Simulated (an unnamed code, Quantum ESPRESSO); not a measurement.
## N (P6_3/mmc): electron–phonon coupling with Quantum ESPRESSO

Wanted: phonons, linewidths and couplings of N (P6_3/mmc) from a second program. The first relaxation steps of the session are not shown, so no cell shown is the starting entry, unless a step says so.

Program: the unnamed code and Quantum ESPRESSO 7.5. Level of theory: DFT LDA, scalar-relativistic, plane waves, PAW, in the first sound run; inputs show where later runs differ. Results are calculated unless marked as measured.

## (1) The cell after earlier relaxation steps

Symmetry: P6_3/mmc, No. 194, hexagonal system. Conventional cell: a = 2.511 Å, b = 2.511 Å, c = 2.399 Å, α = 90.00°, β = 90.00°, γ = 120.00°. N has 6 N at 1.88 Å nearest.

## (2) Relaxing tightly for phonons

Residual forces and stress shift phonon frequencies, so the cell is relaxed again, with tight thresholds and the mesh and smearing of this input. Earlier relaxation steps are not shown.

Contents of input.yaml:

```yaml
crystal:
  lattice:
    - [2.5106280495, 0.0, 0.0]
    - [-1.2553140247, 2.1742676703, 0.0]
    - [0.0, 0.0, 2.3988673337]
  atoms:
    - { symbol: "N", position: [0.6666666667, 0.3333333333, 0.25] }
    - { symbol: "N", position: [0.3333333333, 0.6666666667, 0.75] }
kpoints:
  mp_grid: { grid: [15, 15, 12] }
hamiltonian:
  xc: lda
scf:
  occupations: { method: methfessel_paxton, width: 0.2 }
output:
  forces: true
  stress: true
  eigenvalues: true
relax:
  adjacent_minimum: "off"
  f_tol: 0.001
  max_steps: 60
  cell: { stress_tol: 0.01 }
```

Started as:

```
$ dft run input.yaml --threads 4 --pin off --max-ram 8192MiB --backend cpu --events-out ev --progress --plain --runs-dir out
```

Numbers of over 12 decimals in the logs are rounded to 6 here.

Log:

```text
[the first part of the log is left out]
  E_xc         = -116.155811
  E_vxc        = -148.252697  (∫ρ·V_xc dr)
  E_paw        = -231.836681  (= ΣΔE_a)
  E_vpaw       = -35.332066  (= ΣTr[D̂ρ^β])
  E_aug_tail   = 0.000131  (compensation charges beyond the density's cutoff)
  E_ewald      = -544.597222
  E_core_change = 0.160088  (= ΣΔE_core)
  E_smearing   = 0.000436  (= −TS)
  E_closure    = -0.000000  (closes the sum)
  Σ components = -740.845156   (vs F -740.845156, Δ=0.00e0)
--- Forces (eV/Å), atoms counted from 1 ---
  atom   1  N     -0.00000000    -0.00000000     0.00000000
  atom   2  N      0.00000000     0.00000000    -0.00000000
  max |Σ_I F_I| component: 1.85e-17 eV/Å
--- Stress (GPa, compression-positive) ---
       -0.003614      -0.000000       0.000000
       -0.000000      -0.003614       0.000000
        0.000000       0.000000      -0.005490
  P = ⅓ Tr σ = -0.0042 GPa (-0.042 kbar)
--- Band table (eV; the first three rows and the last of 189) ---
  k-point 0: bands = ["-11.8518", "5.4841", "5.7580", "7.8810", "7.8810", "13.2907", "13.2907", "16.7527", "24.8898"]
  k-point 1: bands = ["-11.7049", "3.6236", "7.3173", "7.9872", "7.9872", "13.2473", "13.2473", "16.5888", "25.4807"]
  k-point 2: bands = ["-11.2651", "1.4497", "8.2995", "8.2995", "8.6807", "13.1022", "13.1022", "16.1205", "27.1107"]
  k-point 188: bands = ["-1.7741", "-1.7741", "1.6347", "1.6347", "6.4353", "6.4353", "16.5957", "16.5957", "30.9524"]
--- Relaxed structure (4 steps of the walk, 4 accepted, 1 SCFs on fresh bases) ---
  F+E_penalty+E_count = -740.84515632 eV   max|allowed force component| = 2.498e-16 eV/Å   (the final SCF, on the basis selected at the relaxed cell)
  cell:  # Å, volume = 13.0908 Å³
    - [2.510499, -2.8865964657545255e-11, 0]
    - [-1.255249, 2.174156, 0]
    - [0, 0, 2.398374]
  atoms:
    - { symbol: N, position: [0.666667, 0.333333, 0.25] }
    - { symbol: N, position: [0.333333, 0.666667, 0.750000] }
```

Run time: 1.8 s. Hardware: 4 threads of Arm Neoverse V2, shared host; peak memory 0.28 GiB; 6.1 s of CPU time.

Little changed from the start: no atom moved by 0.005 Å and no cell edge by 0.1 %.

This step gave:

```yaml
pressure: -0.004239 GPa
volume_per_atom: 6.545 Å³
metallic_on_mesh: yes
gap_on_the_k_mesh: 0 eV
```

The largest force is now zero by symmetry and the largest stress component 0.0055 GPa.

## (3) Second program, ground state

ph.x needs a tightly converged ground state on the same k mesh; the cell is that of the step before.

This step: DFT LDA, scalar-relativistic, plane waves, GBRV ultrasoft pseudopotentials (Quantum ESPRESSO 7.5).

Contents of pw.in:

```
&control
   calculation = 'scf'
   prefix = 'x'
   outdir = './tmp'
   pseudo_dir = './pseudo'
   tprnfor = .true.
   tstress = .true.
/
&system
   ibrav = 4
   celldm(1) = 4.74415475
   celldm(3) = 0.95533759
   nat = 2
   ntyp = 1
   ecutwfc = 52.0
   ecutrho = 416.0
   occupations = 'smearing'
   smearing = 'gaussian'
   degauss = 0.01469973
   nbnd = 14
/
&electrons
   conv_thr = 1.0d-11
   mixing_beta = 0.5
/
ATOMIC_SPECIES
 N      14.0070  N.upf
ATOMIC_POSITIONS crystal
 N      0.666666667   0.333333333   0.250000000
 N      0.333333333   0.666666667   0.750000000
K_POINTS automatic
 10 10 8 0 0 0
```

Started as:

```
$ OMP_NUM_THREADS=1 mpirun -n 4 pw.x -nk 4 -in pw.in > pw.x.log
```

Log:

```text
Program PWSCF v.7.5

     This program is part of the open-source Quantum ESPRESSO suite
     for quantum simulation of materials; please cite
         "P. Giannozzi et al., J. Phys.:Condens. Matter 21 395502 (2009);
         "P. Giannozzi et al., J. Phys.:Condens. Matter 29 465901 (2017);
         "P. Giannozzi et al., J. Chem. Phys. 152 154105 (2020);
     in publications or presentations arising from this work. More details at

     G-vector sticks info
     --------------------
     sticks:   dense  smooth     PW     G-vecs:    dense   smooth      PW
     Sum         649     313    109                12701     4437     863

     Using Slab Decomposition

     bravais-lattice index     =            4
     lattice parameter (alat)  =       4.7442  a.u.
     unit-cell volume          =      88.3414 (a.u.)^3
     number of atoms/cell      =            2
     number of atomic types    =            1
     number of electrons       =        10.00
     number of Kohn-Sham states=           14
     kinetic-energy cutoff     =      52.0000  Ry
     charge density cutoff     =     416.0000  Ry
     scf convergence threshold =      1.0E-11
     mixing beta               =       0.5000
     number of iterations used =            8  plain     mixing
     Exchange-correlation= SLA  PZ   NOGX NOGC
                           (   1   1   0   0   0   0   0)

     celldm(1)=   4.744155  celldm(2)=   0.000000  celldm(3)=   0.955338
     celldm(4)=   0.000000  celldm(5)=   0.000000  celldm(6)=   0.000000

     crystal axes: (cart. coord. in units of alat)
               a(1) = (   1.000000   0.000000   0.000000 )
               a(2) = (  -0.500000   0.866025   0.000000 )
               a(3) = (   0.000000   0.000000   0.955338 )

     reciprocal axes: (cart. coord. in units 2 pi/alat)
               b(1) = (  1.000000  0.577350 -0.000000 )
               b(2) = (  0.000000  1.154701  0.000000 )
               b(3) = (  0.000000 -0.000000  1.046750 )

     PseudoPot. # 1 for N  read from file:
     ./pseudo/N.upf
     Pseudo is Ultrasoft + core correction, Zval =  5.0
     Using radial grid of  729 points,  4 beta functions with:
                l(1) =   0
                l(2) =   0
                l(3) =   1
                l(4) =   1
     Q(r) pseudized with  8 coefficients,  rinner =    0.900   0.900   0.900

     atomic species   valence    mass     pseudopotential
     N                 5.00    14.00700     N ( 1.00)

     24 Sym. Ops., with inversion, found (12 have fractional translation)

   Cartesian axes

     site n.     atom                  positions (alat units)
         1        N      tau(   1) = (   0.5000000   0.2886751   0.2388344  )
         2        N      tau(   2) = (  -0.0000000   0.5773503   0.7165032  )

     number of k points=    70  Gaussian smearing, width (Ry)=  0.0147
                       cart. coord. in units 2pi/alat
        k(    1) = (   0.0000000   0.0000000   0.0000000), wk =   0.0025000
        k(    2) = (   0.0000000   0.0000000   0.1308438), wk =   0.0050000
        k(    3) = (   0.0000000   0.0000000   0.2616876), wk =   0.0050000
        k(    4) = (   0.0000000   0.0000000   0.3925314), wk =   0.0050000
        k(    5) = (   0.0000000   0.0000000  -0.5233752), wk =   0.0025000
        k(    6) = (   0.0000000   0.1154701   0.0000000), wk =   0.0150000
        k(    7) = (   0.0000000   0.1154701   0.1308438), wk =   0.0300000
        k(    8) = (   0.0000000   0.1154701   0.2616876), wk =   0.0300000
        k(    9) = (   0.0000000   0.1154701   0.3925314), wk =   0.0300000
        k(   10) = (   0.0000000   0.1154701  -0.5233752), wk =   0.0150000
        k(   11) = (   0.0000000   0.2309401   0.0000000), wk =   0.0150000
        k(   12) = (   0.0000000   0.2309401   0.1308438), wk =   0.0300000
        k(   13) = (   0.0000000   0.2309401   0.2616876), wk =   0.0300000
        k(   14) = (   0.0000000   0.2309401   0.3925314), wk =   0.0300000
        k(   15) = (   0.0000000   0.2309401  -0.5233752), wk =   0.0150000
        k(   16) = (   0.0000000   0.3464102   0.0000000), wk =   0.0150000
[...]
k(   63) = (   0.2000000   0.5773503   0.2616876), wk =   0.0300000
        k(   64) = (   0.2000000   0.5773503   0.3925314), wk =   0.0300000
        k(   65) = (   0.2000000   0.5773503  -0.5233752), wk =   0.0150000
        k(   66) = (   0.3000000   0.5196152   0.0000000), wk =   0.0150000
        k(   67) = (   0.3000000   0.5196152   0.1308438), wk =   0.0300000
        k(   68) = (   0.3000000   0.5196152   0.2616876), wk =   0.0300000
        k(   69) = (   0.3000000   0.5196152   0.3925314), wk =   0.0300000
        k(   70) = (   0.3000000   0.5196152  -0.5233752), wk =   0.0150000

     Dense  grid:    12701 G-vectors     FFT dimensions: (  32,  32,  30)

     Smooth grid:     4437 G-vectors     FFT dimensions: (  24,  24,  24)

     Check: negative core charge=   -0.000001

     Initial potential from superposition of free atoms

     starting charge      10.0000, renormalised to      10.0000
     Starting wfcs are    8 randomized atomic wfcs +    6 random wfcs

     Self-consistent Calculation

     iteration #  1     ecut=    52.00 Ry     beta= 0.50
     Davidson diagonalization with overlap
     ethr =  1.00E-02,  avg # of iterations =  5.0

     Threshold (ethr) on eigenvalues was too large:
     Diagonalizing with lowered threshold

     Davidson diagonalization with overlap
     ethr =  5.38E-05,  avg # of iterations =  2.8

     total energy              =     -39.80198465 Ry
     estimated scf accuracy    <       0.00532257 Ry

     iteration #  2     ecut=    52.00 Ry     beta= 0.50
     Davidson diagonalization with overlap
     ethr =  5.32E-05,  avg # of iterations =  1.0

     total energy              =     -39.80189590 Ry
     estimated scf accuracy    <       0.00109992 Ry

     iteration #  3     ecut=    52.00 Ry     beta= 0.50
     Davidson diagonalization with overlap
     ethr =  1.10E-05,  avg # of iterations =  1.1

     total energy              =     -39.80191841 Ry
     estimated scf accuracy    <       0.00001261 Ry

     iteration #  4     ecut=    52.00 Ry     beta= 0.50
     Davidson diagonalization with overlap
     ethr =  1.26E-07,  avg # of iterations =  1.3

     total energy              =     -39.80191917 Ry
     estimated scf accuracy    <       0.00000013 Ry

     iteration #  5     ecut=    52.00 Ry     beta= 0.50
     Davidson diagonalization with overlap
     ethr =  1.32E-09,  avg # of iterations =  2.0

     total energy              =     -39.80191920 Ry
     estimated scf accuracy    <          6.7E-09 Ry

     iteration #  6     ecut=    52.00 Ry     beta= 0.50
     Davidson diagonalization with overlap
     ethr =  6.70E-11,  avg # of iterations =  2.0

     total energy              =     -39.80191920 Ry
     estimated scf accuracy    <          2.9E-10 Ry

     iteration #  7     ecut=    52.00 Ry     beta= 0.50
     Davidson diagonalization with overlap
     ethr =  2.95E-12,  avg # of iterations =  1.7

     End of self-consistent calculation

          k = 0.0000 0.0000 0.0000 (   575 PWs)   bands (ev):

   -11.7959   5.5664   5.8010   7.9158   7.9158  13.3217  13.3217  16.8073
    24.9061  28.3438  35.8833  35.8833  46.4322  46.4323

          k = 0.0000 0.0000 0.1308 (   575 PWs)   bands (ev):

   -11.4660   2.6088   8.1017   8.1531   8.1531  13.2212  13.2212  16.4444
    26.2081  28.6403  34.9244  34.9244  43.5605  43.5605

          k = 0.0000 0.0000 0.2617 (   574 PWs)   bands (ev):

   -10.4816  -0.7134   8.8346   8.8346   9.8710  12.8530  12.8530  15.4775
    29.4037  29.5033  33.4651  33.4651  39.4875  39.4875

          k = 0.0000 0.0000 0.3925 (   556 PWs)   bands (ev):

    -8.8597  -3.8772   9.8584   9.8584  11.3397  12.1110  12.1110  14.1719
    30.8227  32.2449  32.9678  32.9678  36.1298  36.1298

          k = 0.0000 0.0000-0.5234 (   562 PWs)   bands (ev):

    -6.6358  -6.6358  11.0372  11.0372  11.0372  11.0372  12.7562  12.7562
    32.2149  32.2149  33.8762  33.8762  33.8762  33.8762

          k = 0.0000 0.1155 0.0000 (   573 PWs)   bands (ev):

   -11.5514   4.5267   5.9986   7.5293   8.2363  13.2496  13.7096  16.4923
    25.4857  28.1237  36.2628  36.4358  44.7285  45.9603

          k = 0.0000 0.1155 0.1308 (   566 PWs)   bands (ev):

   -11.2222   2.6207   6.2849   7.7784   9.4683  13.0742  13.5587  16.1863
    26.7396  28.2671  35.2811  35.8334  41.5177  43.9834

          k = 0.0000 0.1155 0.2617 (   568 PWs)   bands (ev):

   -10.2400  -0.5415   7.0321   8.4966  11.0497  12.4342  13.0513  15.4723
    28.6448  29.8646  33.8741  35.0420  37.8995  40.1241

          k = 0.0000 0.1155 0.3925 (   567 PWs)   bands (ev):

    -8.6226  -3.6643   8.1917   9.5911  11.1211  12.1259  12.4752  14.6158
    29.4173  32.0197  33.4978  35.1041  36.0774  36.8113

          k = 0.0000 0.1155-0.5234 (   562 PWs)   bands (ev):

    -6.4068  -6.4068   9.6367   9.6367  10.8868  10.8868  13.6163  13.6163
    30.7570  30.7570  34.5137  34.5137  35.8940  35.8940

          k = 0.0000 0.2309 0.0000 (   567 PWs)   bands (ev):

   -10.8260   2.3215   6.5747   6.7141   8.5559  13.1598  14.5051  15.6171
    26.3620  28.0955  37.4845  37.8689  41.5715  44.5205

          k = 0.0000 0.2309 0.1308 (   565 PWs)   bands (ev):

   -10.4991   2.0090   4.9241   6.9840  10.0854  12.7738  14.2301  15.5529
    26.9855  28.6991  36.4243  37.6561  39.2966  44.6904

          k = 0.0000 0.2309 0.2617 (   566 PWs)   bands (ev):

    -9.5243  -0.1165   4.6012   7.7702  10.8456  12.3253  13.3981  15.4520
    27.6160  31.1527  35.1630  35.6561  38.3941  41.8101

          k = 0.0000 0.2309 0.3925 (   561 PWs)   bands (ev):

    -7.9213  -3.0490   5.6943   8.9961   9.2296  12.0801  13.3576  15.1137
    28.3333  31.5422  35.0732  36.2779  38.6344  38.6737

          k = 0.0000 0.2309-0.5234 (   556 PWs)   bands (ev):

    -5.7325  -5.7325   7.3368   7.3368  10.5126  10.5126  14.3809  14.3809
    29.6679  29.6679  36.3115  36.3115  38.4011  38.4011

          k = 0.0000 0.3464 0.0000 (   564 PWs)   bands (ev):

    -9.6521  -0.2541   5.9242   7.4678   8.6300  13.2463  14.3701  15.2239
    25.4585  30.2318  39.0994  39.1050  39.6694  43.1358

          k = 0.0000 0.3464 0.1308 (   561 PWs)   bands (ev):

[...]
k = 0.0000 0.3464 0.2617 (   558 PWs)   bands (ev):

[...]
k = 0.0000 0.3464 0.3925 (   558 PWs)   bands (ev):

[...]
k = 0.0000 0.3464-0.5234 (   568 PWs)   bands (ev):

[...]
k = 0.0000 0.4619-0.5234 (   564 PWs)   bands (ev):

[...]
k = 0.0000-0.5774 0.0000 (   540 PWs)   bands (ev):

[...]
k = 0.0000-0.5774 0.1308 (   550 PWs)   bands (ev):

[...]
k = 0.0000-0.5774 0.2617 (   548 PWs)   bands (ev):

[...]
k = 0.0000-0.5774 0.3925 (   554 PWs)   bands (ev):

[...]
k = 0.0000-0.5774-0.5234 (   560 PWs)   bands (ev):

[...]
k = 0.1000 0.1732-0.5234 (   556 PWs)   bands (ev):

[...]
k = 0.1000 0.2887-0.5234 (   560 PWs)   bands (ev):

[...]
k = 0.1000 0.4041-0.5234 (   564 PWs)   bands (ev):

[...]
k = 0.1000 0.5196-0.5234 (   560 PWs)   bands (ev):

[...]
k = 0.2000 0.3464-0.5234 (   556 PWs)   bands (ev):

[...]
k = 0.2000 0.4619-0.5234 (   562 PWs)   bands (ev):

[...]
k = 0.2000 0.5774 0.0000 (   554 PWs)   bands (ev):

[...]
k = 0.2000 0.5774 0.1308 (   555 PWs)   bands (ev):

[...]
k = 0.2000 0.5774 0.2617 (   557 PWs)   bands (ev):

    -5.1523  -3.0561   3.3663   4.8453   6.6764  12.4554  14.2353  16.0652
[...]
k = 0.2000 0.5774 0.3925 (   561 PWs)   bands (ev):

    -3.7441  -1.9385   2.0016   3.8803   5.3056   9.8762  15.3683  16.4401
[...]
k = 0.2000 0.5774-0.5234 (   568 PWs)   bands (ev):

    -2.1238  -2.1238   1.7608   1.7608   7.3822   7.3822  16.1420  16.1420
[...]
k = 0.3000 0.5196 0.0000 (   558 PWs)   bands (ev):

    -5.9767  -4.2348   1.4227  10.0738  11.3864  11.9751  13.0007  15.2889
    26.7883  32.4410  34.1421  35.2650  45.0808  47.0881

          k = 0.3000 0.5196 0.1308 (   560 PWs)   bands (ev):

    -5.6770  -3.9513   1.7623   7.9649   9.3319  13.5460  14.3437  14.4769
    27.1059  33.4449  34.1241  36.1827  45.6515  46.0761

          k = 0.3000 0.5196 0.2617 (   558 PWs)   bands (ev):

    -4.7946  -3.1357   2.7667   5.0285   6.4733  12.0455  15.1075  15.8072
    27.9835  33.6093  36.1722  38.5701  44.0572  44.3569

          k = 0.3000 0.5196 0.3925 (   563 PWs)   bands (ev):

    -3.4073  -2.0101   2.4657   3.6727   4.5187   9.2902  16.0850  16.4688
    29.2871  32.4414  39.3735  41.2623  42.6415  43.3281

          k = 0.3000 0.5196-0.5234 (   566 PWs)   bands (ev):

    -1.9136  -1.9136   1.8287   1.8287   6.6623   6.6623  16.5404  16.5404
    30.8623  30.8623  41.4580  41.4580  42.8196  42.8196

     the Fermi energy is    10.5877 ev

!    total energy              =     -39.80191920 Ry
     estimated scf accuracy    <          4.3E-13 Ry
     smearing contrib. (-TS)   =      -0.00076054 Ry
     internal energy E=F+TS    =     -39.80115866 Ry

     The total energy is F=E-TS. E is the sum of the following terms:
     one-electron contribution =       6.62986473 Ry
     hartree contribution      =       3.73890576 Ry
     xc contribution           =     -10.14277158 Ry
     ewald contribution        =     -40.02715756 Ry

     convergence has been achieved in   7 iterations

     Forces acting on atoms (cartesian axes, Ry/au):

     atom    1 type  1   force =     0.00000000    0.00000000    0.00000000
     atom    2 type  1   force =     0.00000000   -0.00000000    0.00000000

     Total force =     0.000000     Total SCF correction =     0.000000

     Computing stress (Cartesian axis) and pressure

          total   stress  (Ry/bohr**3)                   (kbar)     P=      -15.87
  -0.00025299  -0.00000000   0.00000000          -37.22       -0.00        0.00
   0.00000000  -0.00025299   0.00000000            0.00      -37.22        0.00
   0.00000000   0.00000000   0.00018230            0.00        0.00       26.82

     Writing all to output data dir ./tmp/x.save/ :
     XML data file, charge density, pseudopotentials, collected wavefunctions

   JOB DONE.
```

Numbers from this step:

```yaml
pressure: -1.587 GPa
```

With these potentials, mesh and smearing the cell is at -1.6 GPa, so it is not at its own rest, or the cutoff leaves a Pulay stress.

(Part 1 of 4 ends here.)

[Logs are printed without paths, hosts, clocks, repeated set-up lines and the standing remarks that a program may print on its own settings, such as how far it seeks lower states.]

[Hosts, paths, dates, database ids (printed as entryN), source tags and the programs' standing remarks are cut or masked in the printed files.]
